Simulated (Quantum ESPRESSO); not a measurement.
# Carriers in ZnS (6H polytype, cell built by hand), part 4 of 7

Wanted: the gap, valleys, effective masses and constant-relaxation-time transport of ZnS (6H polytype, cell built by hand).

Quantum ESPRESSO 7.5; DFT PBEsol, scalar-relativistic, plane waves, GBRV ultrasoft pseudopotentials.

So far, gap on the ground-state mesh (eV): step 2 (a first look on a coarse mesh) 1.99; step 3 (relaxing the structure) 2.12. The relaxed cell has a = 3.782, c = 18.558 Å (conventional setting).

### Step 5. Band mesh and path

Transport needs the bands over the whole zone. They are solved at fixed density on 18×18×4 points, with empty bands.

Contents of nscf.in:

```
&control
  verbosity = 'high'
   calculation = 'nscf'
   prefix = 'x'
   outdir = './tmp'
   pseudo_dir = './pseudo'
/
&system
  nbnd = 96
   ibrav = 0
   nat = 12
   ntyp = 2
   ecutwfc = 45.0
   ecutrho = 270.0
   occupations = 'fixed'
/
&electrons
  diago_full_acc = .true.
  diago_thr_init = 1.0d-9
   conv_thr = 1.0d-12
   mixing_beta = 0.7
   electron_maxstep = 100
/
ATOMIC_SPECIES
 Zn     65.3800  Zn.upf
 S      32.0600  S.upf
CELL_PARAMETERS angstrom
     3.781629027    0.000000000    0.000000000
    -1.890814513    3.274986805    0.000000000
     0.000000000    0.000000000   18.557685056
ATOMIC_POSITIONS crystal
 Zn     0.000000000   0.000000000   0.000027219
 Zn     0.333333333   0.666666667   0.166831518
 Zn     0.666666667   0.333333333   0.333279655
 Zn     0.000000000   0.000000000   0.500027219
 Zn     0.666666667   0.333333333   0.666831518
 Zn     0.333333333   0.666666667   0.833279655
 S      0.000000000   0.000000000   0.125108946
 S      0.333333333   0.666666667   0.291631966
 S      0.666666667   0.333333333   0.458120696
 S      0.000000000   0.000000000   0.625108946
 S      0.666666667   0.333333333   0.791631965
 S      0.333333333   0.666666667   0.958120696
K_POINTS automatic
 18 18 4 0 0 0
```

The run is started by

```bash
> OMP_NUM_THREADS=1 mpirun -n 4 pw.x -nk 4 -in nscf.in > nscf.out
```

The program printed:

```text
[banner, memory and clock lines left out]
Program PWSCF v.7.5

     Atomic positions and unit cell read from directory:
     ./tmp/x.save/

     Message from routine setup:
     using ibrav=0 with symmetry is DISCOURAGED, use correct ibrav instead

     G-vector sticks info

     bravais-lattice index     =            0
     lattice parameter (alat)  =       7.1462  a.u.
     unit-cell volume          =    1550.9896 (a.u.)^3
     number of atoms/cell      =           12
     number of atomic types    =            2
     number of electrons       =       156.00
     number of Kohn-Sham states=           96
     kinetic-energy cutoff     =      45.0000  Ry
     charge density cutoff     =     270.0000  Ry
     Exchange-correlation= SLA  PW   PSX  PSC
                           (   1   4  10   8   0   0   0)

     celldm(1)=   7.146243  celldm(2)=   0.000000  celldm(3)=   0.000000
     celldm(4)=   0.000000  celldm(5)=   0.000000  celldm(6)=   0.000000

     crystal axes: (cart. coord. in units of alat)
               a(1) = (   1.000000   0.000000   0.000000 )
               a(2) = (  -0.500000   0.866025   0.000000 )
               a(3) = (   0.000000   0.000000   4.907326 )

     reciprocal axes: (cart. coord. in units 2 pi/alat)
               b(1) = (  1.000000  0.577350 -0.000000 )
               b(2) = (  0.000000  1.154701  0.000000 )
               b(3) = (  0.000000 -0.000000  0.203777 )

     PseudoPot. # 1 for Zn read from file:
     ./pseudo/Zn.upf
     Pseudo is Ultrasoft, Zval = 20.0
     Using radial grid of  943 points,  6 beta functions with:
                l(1) =   0
                l(2) =   0
                l(3) =   1
                l(4) =   1
                l(5) =   2
                l(6) =   2
     Q(r) pseudized with  8 coefficients,  rinner =    1.100   1.100   1.100
                                                       1.100   1.100

     PseudoPot. # 2 for S  read from file:
     ./pseudo/S.upf
     Pseudo is Ultrasoft + core correction, Zval =  6.0
     Using radial grid of  907 points,  6 beta functions with:
                l(1) =   0
                l(2) =   0
                l(3) =   1
                l(4) =   1
                l(5) =   2
                l(6) =   2
     Q(r) pseudized with  8 coefficients,  rinner =    1.300   1.300   1.300
                                                       1.300   1.300

     atomic species   valence    mass     pseudopotential
     Zn               20.00    65.38000     Zn( 1.00)
     S                 6.00    32.06000     S ( 1.00)

     12 Sym. Ops. (no inversion) found ( 6 have fractional translation)

   Cartesian axes

     site n.     atom                  positions (alat units)
         1        Zn     tau(   1) = (   0.0000000   0.0000000   0.0001336  )
         2        Zn     tau(   2) = (  -0.0000000   0.5773503   0.8186966  )
         3        Zn     tau(   3) = (   0.5000000   0.2886751   1.6355118  )
         4        Zn     tau(   4) = (   0.0000000   0.0000000   2.4537964  )
         5        Zn     tau(   5) = (   0.5000000   0.2886751   3.2723594  )
         6        Zn     tau(   6) = (  -0.0000000   0.5773503   4.0891746  )
         7        S      tau(   7) = (   0.0000000   0.0000000   0.6139503  )
         8        S      tau(   8) = (  -0.0000000   0.5773503   1.4311330  )
         9        S      tau(   9) = (   0.5000000   0.2886751   2.2481474  )
        10        S      tau(  10) = (   0.0000000   0.0000000   3.0676132  )
        11        S      tau(  11) = (   0.5000000   0.2886751   3.8847958  )
        12        S      tau(  12) = (  -0.0000000   0.5773503   4.7018103  )

   Crystallographic axes

     site n.     atom                  positions (cryst. coord.)
         1        Zn     tau(   1) = (  0.0000000  0.0000000  0.0000272  )
         2        Zn     tau(   2) = (  0.3333333  0.6666667  0.1668315  )
         3        Zn     tau(   3) = (  0.6666667  0.3333333  0.3332797  )
         4        Zn     tau(   4) = (  0.0000000  0.0000000  0.5000272  )
         5        Zn     tau(   5) = (  0.6666667  0.3333333  0.6668315  )
         6        Zn     tau(   6) = (  0.3333333  0.6666667  0.8332797  )
         7        S      tau(   7) = (  0.0000000  0.0000000  0.1251089  )
         8        S      tau(   8) = (  0.3333333  0.6666667  0.2916320  )
         9        S      tau(   9) = (  0.6666667  0.3333333  0.4581207  )
        10        S      tau(  10) = (  0.0000000  0.0000000  0.6251089  )
        11        S      tau(  11) = (  0.6666667  0.3333333  0.7916320  )
        12        S      tau(  12) = (  0.3333333  0.6666667  0.9581207  )

     number of k points=   111
                       cart. coord. in units 2pi/alat
        k(    1) = (   0.0000000   0.0000000   0.0000000), wk =   0.0015432
        k(    2) = (   0.0000000   0.0000000   0.0509442), wk =   0.0030864
        k(    3) = (   0.0000000   0.0000000  -0.1018885), wk =   0.0015432
        k(    4) = (   0.0000000   0.0641500   0.0000000), wk =   0.0092593
        k(    5) = (   0.0000000   0.0641500   0.0509442), wk =   0.0185185
        k(    6) = (   0.0000000   0.0641500  -0.1018885), wk =   0.0092593
        [...]

                       cryst. coord.
        k(    1) = (   0.0000000   0.0000000   0.0000000), wk =   0.0015432
        k(    2) = (   0.0000000   0.0000000   0.2500000), wk =   0.0030864
        k(    3) = (   0.0000000   0.0000000  -0.5000000), wk =   0.0015432
        k(    4) = (   0.0000000   0.0555556   0.0000000), wk =   0.0092593
        k(    5) = (   0.0000000   0.0555556   0.2500000), wk =   0.0185185
        k(    6) = (   0.0000000   0.0555556  -0.5000000), wk =   0.0092593
        [...]

     Dense  grid:   116361 G-vectors     FFT dimensions: (  40,  40, 192)

     Smooth grid:    63245 G-vectors     FFT dimensions: (  32,  32, 150)

     Dynamical RAM for                 wfc:      11.58 MB

     Dynamical RAM for     wfc (w. buffer):      11.58 MB

     Dynamical RAM for           str. fact:       3.55 MB

     Dynamical RAM for           local pot:       0.00 MB

     Dynamical RAM for          nlocal pot:      26.06 MB

     Dynamical RAM for                qrad:       2.64 MB

     Dynamical RAM for          rho,v,vnew:      12.36 MB

     Dynamical RAM for           G-vectors:       7.14 MB

     Dynamical RAM for          h,s,v(r/c):       1.69 MB

     Dynamical RAM for          <psi|beta>:       0.32 MB

     Dynamical RAM for                 psi:      23.16 MB

     Dynamical RAM for                hpsi:      23.16 MB

     Dynamical RAM for                spsi:      23.16 MB

     Dynamical RAM for      wfcinit/wfcrot:      23.37 MB

     Dynamical RAM for           addusdens:      86.56 MB

     The potential is recalculated from file :
     ./tmp/x.save/charge-density

     Starting wfcs are  102 randomized atomic wfcs

     Band Structure Calculation
     Davidson diagonalization with overlap

     Computing kpt #:     1  of    28 on this pool

     Computing kpt #:     2  of    28 on this pool

     Computing kpt #:     3  of    28 on this pool

     Computing kpt #:     4  of    28 on this pool

     Computing kpt #:     5  of    28 on this pool

     Computing kpt #:     6  of    28 on this pool

     Computing kpt #:     7  of    28 on this pool
     c_bands:  1 eigenvalues not converged

     Computing kpt #:     8  of    28 on this pool

     Computing kpt #:     9  of    28 on this pool

     Computing kpt #:    10  of    28 on this pool

     Computing kpt #:    11  of    28 on this pool

     Computing kpt #:    12  of    28 on this pool

     Computing kpt #:    13  of    28 on this pool

     Computing kpt #:    14  of    28 on this pool

     Computing kpt #:    15  of    28 on this pool

     Computing kpt #:    16  of    28 on this pool

[...]
Computing kpt #:    21  of    28 on this pool

     Computing kpt #:    22  of    28 on this pool

     Computing kpt #:    23  of    28 on this pool

     Computing kpt #:    24  of    28 on this pool

     Computing kpt #:    25  of    28 on this pool

     Computing kpt #:    26  of    28 on this pool

     Computing kpt #:    27  of    28 on this pool

     Computing kpt #:    28  of    28 on this pool

     ethr =  1.00E-09,  avg # of iterations = 43.3

     End of band structure calculation

          k = 0.0000 0.0000 0.0000 (  7977 PWs)   bands (ev):

  -117.5949-117.5949-117.5922-117.5922-117.5824-117.5824 -71.9241 -71.9241
   -71.9239 -71.9239 -71.9238 -71.9238 -71.9218 -71.9218 -71.9217 -71.9217
   -71.9205 -71.9204 -71.9119 -71.9119 -71.9115 -71.9115 -71.9115 -71.9115
    -6.3021  -6.0889  -6.0798  -5.5925  -5.5822  -5.2970   0.5660   0.5788
     0.5829   0.5837   0.5837   0.6034   0.6034   0.6269   0.6269   0.6657
     0.6657   0.6767   0.6767   0.6949   0.6949   0.7058   0.7173   1.0968
     1.0968   1.0999   1.0999   1.1131   1.1131   1.1195   1.1195   1.1419
     1.1419   1.1525   1.1525   1.3099   1.5157   3.0198   3.0343   5.2954
     5.3162   6.1478   6.1478   6.3544   6.3544   6.3595   6.3595   6.8115
     6.8115   6.8230   6.8230   7.0472   7.0779   7.0779   9.1958  10.2285
    10.2912  10.3471  10.4192  10.5090  13.2611  13.2855  13.2855  13.3277
    13.3739  13.5223  13.5223  13.7421  13.7421  13.8237  13.8237  14.0968

          k = 0.0000 0.0000 0.0509 (  7947 PWs)   bands (ev):

  -117.5949-117.5948-117.5922-117.5922-117.5824-117.5824 -71.9241 -71.9241
   -71.9238 -71.9238 -71.9238 -71.9238 -71.9217 -71.9217 -71.9217 -71.9217
   -71.9204 -71.9204 -71.9119 -71.9118 -71.9115 -71.9115 -71.9114 -71.9114
    -6.2878  -6.1767  -5.9727  -5.7163  -5.4711  -5.3179   0.5687   0.5776
     0.5856   0.5856   0.5876   0.5986   0.5986   0.6334   0.6334   0.6451
     0.6580   0.6580   0.6824   0.6824   0.6935   0.6935   0.8122   1.0974
[...]
k = 0.0000 0.0000-0.1019 (  7934 PWs)   bands (ev):

  -117.5949-117.5948-117.5922-117.5922-117.5824-117.5824 -71.9240 -71.9240
[...]
k = 0.0000 0.0642 0.0000 (  7951 PWs)   bands (ev):

  -117.5949-117.5949-117.5922-117.5922-117.5824-117.5824 -71.9241 -71.9241
[...]
[... levels at further points cut ...]
          k = 0.3333 0.5774-0.1019 (  7896 PWs)   bands (ev):

  -117.5948-117.5948-117.5922-117.5922-117.5824-117.5824 -71.9241 -71.9241
[...]
0.6889   0.6889   0.7412   0.7412   0.8033   0.8033   0.8257   0.8257
     0.8563   0.8563   1.0012   1.0012   1.0453   1.0453   1.0466   1.0466
     1.0856   1.0856   1.1123   1.1123   1.1226   1.1226   1.3821   1.3821
     1.4259   1.4259   1.4444   1.4444   2.1732   2.1732   2.2351   2.2351
     2.4193   2.4193   3.5139   3.5139   3.8889   3.8889   4.2422   4.2422
     5.0654   5.0654   5.2744   5.2744   5.4287   5.4287  11.5930  11.5930
    11.7005  11.7005  11.8492  11.8492  13.1435  13.1435  13.4408  13.4408
    13.8420  13.8420  14.5765  14.5765  14.9934  14.9934  15.3403  15.3403

     highest occupied, lowest unoccupied level (ev):     7.0779    9.1958

     XML data file, pseudopotentials, collected wavefunctions
```

Wall time 8 min (4 MPI ranks of Arm Neoverse V1, shared host); peak memory 0.2 GiB.

This step gave:

| Quantity | Value |
| --- | --- |
| gap on the band mesh | 2.118 eV |

(Continued in part 5 of 7.)

[Launcher and loader lines and one remark on files are left out of these logs.]

[Logs are printed without paths, hosts, clocks, repeated set-up lines and the standing remarks that a program may print on its own settings, such as how far it seeks lower states.]

[Hosts, paths, dates, database ids (printed as entryN), source tags and the programs' standing remarks are cut or masked in the printed files.]
